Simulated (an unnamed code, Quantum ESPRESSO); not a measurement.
# Work function of Y(0001), 6 layers, part 2 of 5

How much energy does it take to lift an electron out of Y(0001), 6 layers, and how far do the settings matter?

Quantum ESPRESSO 7.5; plane-wave DFT, PBE, GBRV ultrasoft pseudopotentials; geometry and cross-check by the unnamed code with PAW datasets.

So far. Step 2 (Relaxation with the unnamed code): The relaxation lowers the energy by 3 meV an atom. Held were the atoms numbered 3 and 4; the forces quoted are those on the free ones.

### Step 3. Self-consistent run

The work function is the vacuum level less the Fermi level, so the run needs a vacuum wide enough for a flat potential.

Level of this step: plane-wave DFT, PBE, GBRV ultrasoft pseudopotentials (Quantum ESPRESSO 7.5).

Contents of scf.in:

```
&control
  prefix = 'scf'
  outdir = './out'
  pseudo_dir = './pseudo'
  calculation = 'scf'
  tprnfor = .true.
/
&system
  ibrav = 0
  nat = 6
  ntyp = 1
  ecutwfc = 40
  ecutrho = 200
  occupations = 'smearing'
  smearing = 'mv'
  degauss = 0.02
/
&electrons
  conv_thr = 1e-07
  mixing_beta = 0.4
  electron_maxstep = 120
  mixing_mode = 'local-TF'
/
ATOMIC_SPECIES
  Y   88.9058  y_pbe_v1.4.uspp.F.UPF
CELL_PARAMETERS angstrom
  3.64999999999238 0.00000000000000 0.00000000000000
  1.82499999999619 3.16099272380660 0.00000000000000
  0.00000000000000 0.00000000000000 30.33537500000000
ATOMIC_POSITIONS crystal
  Y   0.666666666667 0.666666666667 0.266593764133
  Y   0.000000000000 -0.000000000000 0.358019072636
  Y   0.666666666667 0.666666666667 0.452743702700
  Y   0.000000000000 0.000000000000 0.547256297300
  Y   0.666666666667 0.666666666667 0.641980952272
  Y   -0.000000000000 0.000000000000 0.733406311821
K_POINTS automatic
  6 6 1 0 0 0
```

Command:

```console
> OMP_NUM_THREADS=1 mpirun -n 4 pw.x -nk 2 -in scf.in > scf.out
```

The program printed:

```text
Program PWSCF v.7.5 starts
[citation notice left out]

     Parallel version (MPI & OpenMP), running on       4 processor cores
     Number of MPI processes:                 4
     Threads/MPI process:                     1

     MPI processes distributed on     1 nodes
[...]
Current dimensions of program PWSCF are:
     Max number of different atomic species (ntypx) = 10
     Max number of k-points (npk) =  40000
     Max angular momentum in pseudopotentials (lmaxx) =  4
     Message from routine setup:
     using ibrav=0 with symmetry is DISCOURAGED, use correct ibrav instead

     K-points division:     npool     =       2
     R & G space division:  proc/nbgrp/npool/nimage =       2
     Subspace diagonalization in iterative solution of the eigenvalue problem:
     a serial algorithm will be used

     Parallelization info
     --------------------
     sticks:   dense  smooth     PW     G-vecs:    dense   smooth      PW
     Min         324     258     81                56384    40255    6760
     Max         325     259     82                56423    40256    6765
     Sum         649     517    163               112807    80511   13525

     Using Slab Decomposition

     bravais-lattice index     =            0
     lattice parameter (alat)  =       6.8975  a.u.
     unit-cell volume          =    2361.9045 (a.u.)^3
     number of atoms/cell      =            6
     number of atomic types    =            1
     number of electrons       =        66.00
     number of Kohn-Sham states=           40
     kinetic-energy cutoff     =      40.0000  Ry
     charge density cutoff     =     200.0000  Ry
     scf convergence threshold =      1.0E-07
     mixing beta               =       0.4000
     number of iterations used =            8  local-TF  mixing
     Exchange-correlation=  SLA  PW   PBX  PBC
                           (   1   4   3   4   0   0   0)

     celldm(1)=   6.897500  celldm(2)=   0.000000  celldm(3)=   0.000000
     celldm(4)=   0.000000  celldm(5)=   0.000000  celldm(6)=   0.000000

     crystal axes: (cart. coord. in units of alat)
               a(1) = (   1.000000   0.000000   0.000000 )
               a(2) = (   0.500000   0.866025   0.000000 )
               a(3) = (   0.000000   0.000000   8.311062 )

     reciprocal axes: (cart. coord. in units 2 pi/alat)
               b(1) = (  1.000000 -0.577350  0.000000 )
               b(2) = (  0.000000  1.154701  0.000000 )
               b(3) = (  0.000000  0.000000  0.120322 )

     PseudoPot. # 1 for Y  read from file:
     ./pseudo/y_pbe_v1.4.uspp.F.UPF
     Pseudo is Ultrasoft + core correction, Zval = 11.0
     Generated by new atomic code, or converted to UPF format
     Using radial grid of  885 points,  6 beta functions with:
                l(1) =   0
                l(2) =   0
                l(3) =   1
                l(4) =   1
                l(5) =   2
                l(6) =   2
     Q(r) pseudized with  8 coefficients,  rinner =    1.200   1.200   1.200
                                                       1.200   1.200

     atomic species   valence    mass     pseudopotential
     Y                11.00    88.90580     Y ( 1.00)

     12 Sym. Ops., with inversion, found ( 6 have fractional translation)

   Cartesian axes

     site n.     atom                  positions (alat units)
         1        Y      tau(   1) = (   1.0000000   0.5773503   2.2156772  )
         2        Y      tau(   2) = (   0.0000000   0.0000000   2.9755186  )
         3        Y      tau(   3) = (   1.0000000   0.5773503   3.7627808  )
         4        Y      tau(   4) = (   0.0000000   0.0000000   4.5482808  )
         5        Y      tau(   5) = (   1.0000000   0.5773503   5.3355433  )
         6        Y      tau(   6) = (   0.0000000   0.0000000   6.0953851  )

     number of k points=     7  Marzari-Vanderbilt smearing, width (Ry)=  0.0200
                       cart. coord. in units 2pi/alat
        k(    1) = (   0.0000000   0.0000000   0.0000000), wk =   0.0555556
        k(    2) = (   0.0000000   0.1924501   0.0000000), wk =   0.3333333
        k(    3) = (   0.0000000   0.3849002   0.0000000), wk =   0.3333333
        k(    4) = (   0.0000000  -0.5773503   0.0000000), wk =   0.1666667
        k(    5) = (   0.1666667   0.2886751   0.0000000), wk =   0.3333333
        k(    6) = (   0.1666667  -0.6735753   0.0000000), wk =   0.6666667
        k(    7) = (   0.3333333  -0.5773503   0.0000000), wk =   0.1111111

     Dense  grid:   112807 G-vectors     FFT dimensions: (  36,  36, 270)

     Smooth grid:    80511 G-vectors     FFT dimensions: (  27,  27, 240)

     Initial potential from superposition of free atoms

     starting charge      65.9732, renormalised to      66.0000

     negative rho (up, down):  3.500E-04 0.000E+00
     Starting wfcs are   78 randomized atomic wfcs

     Self-consistent Calculation

     iteration #  1     ecut=    40.00 Ry     beta= 0.40
     Davidson diagonalization with overlap
     ethr =  1.00E-02,  avg # of iterations =  2.0

     negative rho (up, down):  2.070E-07 0.000E+00

     total energy              =    -556.85558163 Ry
     estimated scf accuracy    <       2.87086122 Ry

     iteration #  2     ecut=    40.00 Ry     beta= 0.40
[...]
total energy              =    -556.72923240 Ry
     estimated scf accuracy    <       1.45460566 Ry

     iteration #  3     ecut=    40.00 Ry     beta= 0.40
[...]
total energy              =    -556.77735806 Ry
     estimated scf accuracy    <       0.12632097 Ry

     iteration #  4     ecut=    40.00 Ry     beta= 0.40
[...]
total energy              =    -556.74123975 Ry
     estimated scf accuracy    <       0.75906321 Ry

     iteration #  5     ecut=    40.00 Ry     beta= 0.40
[...]
total energy              =    -556.83779395 Ry
     estimated scf accuracy    <       1.08785733 Ry

     iteration #  6     ecut=    40.00 Ry     beta= 0.40
[...]
total energy              =    -556.82018934 Ry
     estimated scf accuracy    <       1.05398294 Ry

     iteration #  7     ecut=    40.00 Ry     beta= 0.40
[...]
total energy              =    -556.81138365 Ry
     estimated scf accuracy    <       0.73308994 Ry

     iteration #  8     ecut=    40.00 Ry     beta= 0.40
[...]
total energy              =    -556.79231394 Ry
     estimated scf accuracy    <       0.53998466 Ry

     iteration #  9     ecut=    40.00 Ry     beta= 0.40
[...]
total energy              =    -556.79622970 Ry
     estimated scf accuracy    <       0.20084750 Ry

     iteration # 10     ecut=    40.00 Ry     beta= 0.40
[...]
negative rho (up, down):  4.766E-06 0.000E+00

[...]
total energy              =    -556.78773356 Ry
     estimated scf accuracy    <       0.14564765 Ry

     iteration # 11     ecut=    40.00 Ry     beta= 0.40
[...]
total energy              =    -556.79226654 Ry
     estimated scf accuracy    <       0.01167878 Ry

     iteration # 12     ecut=    40.00 Ry     beta= 0.40
[...]
negative rho (up, down):  2.270E-03 0.000E+00

[...]
total energy              =    -556.79347679 Ry
     estimated scf accuracy    <       0.00379959 Ry

     iteration # 13     ecut=    40.00 Ry     beta= 0.40
[...]
negative rho (up, down):  2.096E-03 0.000E+00

[...]
total energy              =    -556.79349185 Ry
     estimated scf accuracy    <       0.00139401 Ry

     iteration # 14     ecut=    40.00 Ry     beta= 0.40
[...]
negative rho (up, down):  3.132E-05 0.000E+00

[...]
total energy              =    -556.79364956 Ry
     estimated scf accuracy    <       0.00041571 Ry

     iteration # 15     ecut=    40.00 Ry     beta= 0.40
[...]
negative rho (up, down):  1.782E-04 0.000E+00

[...]
total energy              =    -556.79370265 Ry
     estimated scf accuracy    <       0.00016632 Ry

     iteration # 16     ecut=    40.00 Ry     beta= 0.40
[...]
negative rho (up, down):  9.458E-05 0.000E+00

[...]
total energy              =    -556.79371125 Ry
     estimated scf accuracy    <       0.00040689 Ry

     iteration # 17     ecut=    40.00 Ry     beta= 0.40
[...]
negative rho (up, down):  1.453E-04 0.000E+00

[...]
total energy              =    -556.79371405 Ry
     estimated scf accuracy    <       0.00005290 Ry

     iteration # 18     ecut=    40.00 Ry     beta= 0.40
[...]
negative rho (up, down):  1.683E-04 0.000E+00

[...]
total energy              =    -556.79371766 Ry
     estimated scf accuracy    <       0.00001670 Ry

     iteration # 19     ecut=    40.00 Ry     beta= 0.40
[...]
negative rho (up, down):  1.705E-04 0.000E+00

[...]
total energy              =    -556.79371907 Ry
     estimated scf accuracy    <       0.00000099 Ry

     iteration # 20     ecut=    40.00 Ry     beta= 0.40
[...]
negative rho (up, down):  1.508E-04 0.000E+00

[...]
total energy              =    -556.79371963 Ry
     estimated scf accuracy    <       0.00000058 Ry

     iteration # 21     ecut=    40.00 Ry     beta= 0.40
[...]
negative rho (up, down):  1.853E-04 0.000E+00

[...]
End of self-consistent calculation

          k = 0.0000 0.0000 0.0000 (  9973 PWs)   bands (ev):

   -39.0470 -39.0469 -38.6374 -38.6025 -38.4613 -38.4609 -19.1435 -19.1420
   -18.8294 -18.8236 -18.8236 -18.8236 -18.8236 -18.6186 -18.4501 -18.4501
   -18.4116 -18.4076 -18.4076 -18.3339 -18.2630 -18.2630 -18.2622 -18.2622
    -0.4604  -0.0998   0.4178   1.0797   1.7357   2.1085   4.1853   4.2017
     4.8251   4.8509   5.2262   5.5788   5.5799   5.6084   5.7042   5.7386

          k = 0.0000 0.1925 0.0000 ( 10050 PWs)   bands (ev):

   -39.0384 -39.0383 -38.6264 -38.5955 -38.4533 -38.4530 -19.1238 -19.1233
   -18.9211 -18.9203 -18.8454 -18.8453 -18.7988 -18.6381 -18.5280 -18.5072
   -18.4770 -18.4262 -18.3836 -18.3664 -18.3483 -18.3245 -18.2830 -18.2816
     0.0968   0.4415   0.9383   1.5791   2.2345   2.6178   4.1417   4.1904
     4.3515   4.4283   4.8885   4.9247   4.9708   5.2146   5.4404   5.6498

          k = 0.0000 0.3849 0.0000 ( 10106 PWs)   bands (ev):

   -39.0211 -39.0210 -38.6031 -38.5828 -38.4373 -38.4372 -19.1092 -19.1091
   -19.0823 -19.0822 -18.8886 -18.8885 -18.7732 -18.7655 -18.6688 -18.5894
   -18.5284 -18.4997 -18.4648 -18.4555 -18.3868 -18.3795 -18.3227 -18.3201
     1.4322   1.6709   2.0142   2.4516   2.9091   3.1909   3.6343   3.7600
     3.8797   4.0978   4.2298   4.4215   4.4273   5.1541   5.3326   5.3946

          k = 0.0000-0.5774 0.0000 ( 10114 PWs)   bands (ev):

   -39.0124 -39.0123 -38.5897 -38.5781 -38.4293 -38.4292 -19.1923 -19.1921
   -19.0734 -19.0730 -18.9100 -18.9099 -18.8526 -18.8213 -18.6703 -18.6553
   -18.5533 -18.5410 -18.4845 -18.4670 -18.4105 -18.3968 -18.3424 -18.3392
     2.3204   2.3466   2.5032   2.6085   2.7615   2.8639   3.4048   3.6484
     3.8793   3.9532   4.0066   4.6228   4.6240   5.3795   5.4507   5.5191

          k = 0.1667 0.2887 0.0000 ( 10097 PWs)   bands (ev):

   -39.0254 -39.0254 -38.6092 -38.5857 -38.4413 -38.4412 -19.0978 -19.0977
   -19.0388 -19.0387 -18.8974 -18.8973 -18.7616 -18.7094 -18.6457 -18.5504
   -18.5301 -18.4898 -18.4476 -18.4244 -18.3790 -18.3674 -18.3304 -18.3254
     1.0754   1.3714   1.8021   2.3643   2.9746   3.3641   3.8134   3.8611
     3.9970   4.1892   4.1941   4.2830   4.3947   5.0509   5.1874   5.3729

          k = 0.1667-0.6736 0.0000 ( 10117 PWs)   bands (ev):

   -39.0124 -39.0124 -38.5898 -38.5780 -38.4293 -38.4292 -19.1466 -19.1465
   -19.0699 -19.0697 -18.9605 -18.9603 -18.8050 -18.7838 -18.6696 -18.6222
   -18.5854 -18.5544 -18.5115 -18.4596 -18.4071 -18.3905 -18.3803 -18.3763
     2.4261   2.5345   2.7231   2.9533   3.1762   3.3741   3.5520   3.7403
     3.8397   4.0347   4.1068   4.3475   4.4086   4.8764   4.9291   5.1355

[...]
the Fermi energy is     4.0572 ev

!    total energy              =    -556.79371962 Ry
     estimated scf accuracy    <       0.00000003 Ry
     smearing contrib. (-TS)   =      -0.00404702 Ry
     internal energy E=F+TS    =    -556.78967260 Ry

     The total energy is F=E-TS. E is the sum of the following terms:
     one-electron contribution =   -2616.77641879 Ry
     hartree contribution      =    1311.04655207 Ry
     xc contribution           =    -163.88201544 Ry
     ewald contribution        =     912.82220957 Ry

     convergence has been achieved in  21 iterations

     negative rho (up, down):  1.853E-04 0.000E+00

     Forces acting on atoms (cartesian axes, Ry/au):

     atom    1 type  1   force =     0.00000000    0.00000000   -0.00054729
     atom    2 type  1   force =     0.00000000    0.00000000    0.00126704
     atom    3 type  1   force =     0.00000000    0.00000000    0.00206707
     atom    4 type  1   force =     0.00000000    0.00000000   -0.00206707
     atom    5 type  1   force =     0.00000000   -0.00000000   -0.00126704
     atom    6 type  1   force =     0.00000000    0.00000000    0.00054729

     Total force =     0.003515     Total SCF correction =     0.000395
     SCF correction compared to forces is large: reduce conv_thr to get better values

[...]
=------------------------------------------------------------------------------=
   JOB DONE.
=------------------------------------------------------------------------------=
```

Hardware: 4 MPI ranks of Arm Neoverse V2, shared host.

Numbers from this step:

| Property | Result |
| --- | --- |
| free energy | -7575.5645 eV |
| Fermi energy | 4.057 eV |

The run needed 21 iterations to bring the estimated error under 1e-07 Ry; the largest force on any atom, held or free, is 0.05 eV/Å.

### Step 4. Electrostatic potential

plot_num = 11 writes the bare and Hartree potential. It leaves out exchange and correlation, which fade slowly, so it flattens close to the surface.

Contents of pot.in:

```
&inputpp
  prefix = 'scf'
  outdir = './out'
  filplot = 'pot.dat'
  plot_num = 11
/
```

Command:

```console
> OMP_NUM_THREADS=1 mpirun -n 4 pp.x -in pot.in > pot.out
```

The program printed:

```text
[banner, memory and clock lines left out]
Program POST-PROC v.7.5 starts

          URL

     ./out/scf.save/

     IMPORTANT: XC functional enforced from input :
     Exchange-correlation= PBE
                           (   1   4   3   4   0   0   0)
     Any further DFT definition will be discarded
     Please, verify this is what you really want

     negative rho (up, down):  1.853E-04 0.000E+00

     Calling punch_plot, plot_num =  11
     Writing data to file  pot.dat
     Message from routine chdens:
     namelist plot not found or invalid, exiting
```

Numbers from this step:

* work function of the upper face: 3.288 eV
* slope of the potential above: 0.002724 eV/Å
* upper vacuum line continued to the top atoms, over the Fermi level: 3.273 eV
* work function of the lower face: 3.288 eV
* slope of the potential below: -0.001794 eV/Å
* lower vacuum line continued to the bottom atoms, over the Fermi level: 3.278 eV

The potential energy, planar mean oscillates, so the rows of the table below give means over windows of 2.87 Å about each position, cut where the curve ends. Its maxima inside the range that stand out by 2 % of the span (Å: eV): 9.4: 0.600, 12.2: 0.757, 15.2: 0.811, 18.1: 0.758, 20.9: 0.601. Its minima: 8.1: -20.4, 10.9: -19.8, 13.7: -20.1, 16.6: -20.1, 19.4: -19.8, 22.2: -20.4.

Electrostatic potential energy of an electron; zero at the Fermi level. The potential energy, planar mean by z; means over each step:

```csv
z (Å),"potential energy, planar mean (eV)"
1.44,3.29
4.30,3.21
7.17,-6.29
10.04,-7.63
12.91,-7.40
15.78,-7.41
18.65,-7.32
21.52,-7.78
24.39,1.61
27.26,3.28
30.13,3.29
```

Electrostatic potential energy in the ca plane at fractional y = 0.000, with atoms of Y within 0.2 Å of it. With pseudopotentials it is smooth inside the atoms' cores, unlike the true potential.

Ten even steps from '0' (-103 eV) to '9' (3 eV), each cell a mean:
```
16899999999984001689999999997300279999999999
58999999999997435899999999998644689999999999
89999999999999888999999999999888899999999999
99999998999999999999999899999999999999999999
99999988899999999999998889999999999999999999
99999988999999999999998899999999999999999999
99999999999999989999999999999988999999999999
78999999999998667899999999998766789999999999
37999999999985103799999999998401489999999999
05899999999983000689999999997100179999999999
```
Columns run along c (16.0 Å, from fractional 0.37 to 0.90 of the cell; values clipped at the 3rd and 97th percentile), rows up along a (3.6 Å). Atoms in or near the plane, at fractional coordinates: Y at (0.55, 0.00), Y at (0.73, 0.00).

A straight line through the vacuum has a slope of 3 meV/Å; the tail of the density may enter that fit.

### Step 5. Macroscopic average

A running mean over one period damps the atomic wiggles and leaves the mean of this pseudopotential's potential.

Contents of avg.in:

```
1
pot.dat
1.0
423
3
5.4179865288
```

Command:

```console
> OMP_NUM_THREADS=1 average.x < avg.in > avg.out
```

The program printed:

```text
[banner, memory and clock lines left out]
Program AVERAGE v.7.5 starts

          URL

     Reading header from file  pot.dat
     Reading data from file  pot.dat
     Output written to file avg.dat

[...]
```

Numbers from this step:

* average.x's running mean inside the slab, on the run's own zero: -3.327 eV
* mean potential by an exact Fourier window inside the slab, on the run's own zero: -3.327 eV

The potential energy (planar mean) oscillates, so the rows of the table below give means over windows of 2.83 Å about each position, cut where the curve ends. Its maxima inside the range that stand out by 2 % of the span (Å: eV): 9.5: 0.615, 12.3: 0.769, 15.2: 0.800, 18.1: 0.770, 20.9: 0.615. Its minima: 8.1: -20.4, 10.8: -19.9, 13.8: -20.1, 16.6: -20.1, 19.5: -19.9, 22.2: -20.4.

Electrostatic potential energy of an electron; zero at the Fermi level; window 2.8671 Å. Table of potential energy by z; means over each step:

```csv
z (Å),planar mean (eV),running mean (eV)
1.42,3.29,3.29
4.25,3.22,3.11
7.08,-5.81,-4.23
9.91,-7.71,-7.66
12.73,-7.31,-7.37
15.57,-7.32,-7.41
18.39,-7.23,-7.35
21.23,-7.87,-7.77
24.05,0.108,-1.23
26.88,3.28,3.25
29.71,3.29,3.29
```

Where the running mean is not flat inside, average.x's window, rounded to the grid, doesn't match the spacings there.

[end of part 2 of 5]

[Logs are printed without paths, hosts, clocks, repeated set-up lines and the standing remarks that a program may print on its own settings, such as how far it seeks lower states.]

[Hosts, paths, dates, database ids (printed as entryN), source tags and the programs' standing remarks are cut or masked in the printed files.]

[Maps of the electrostatic potential energy from the unnamed code leave out the sawtooth potential of an applied field or a dipole correction, so their vacuum need not be flat; planar profiles and work functions include it.]
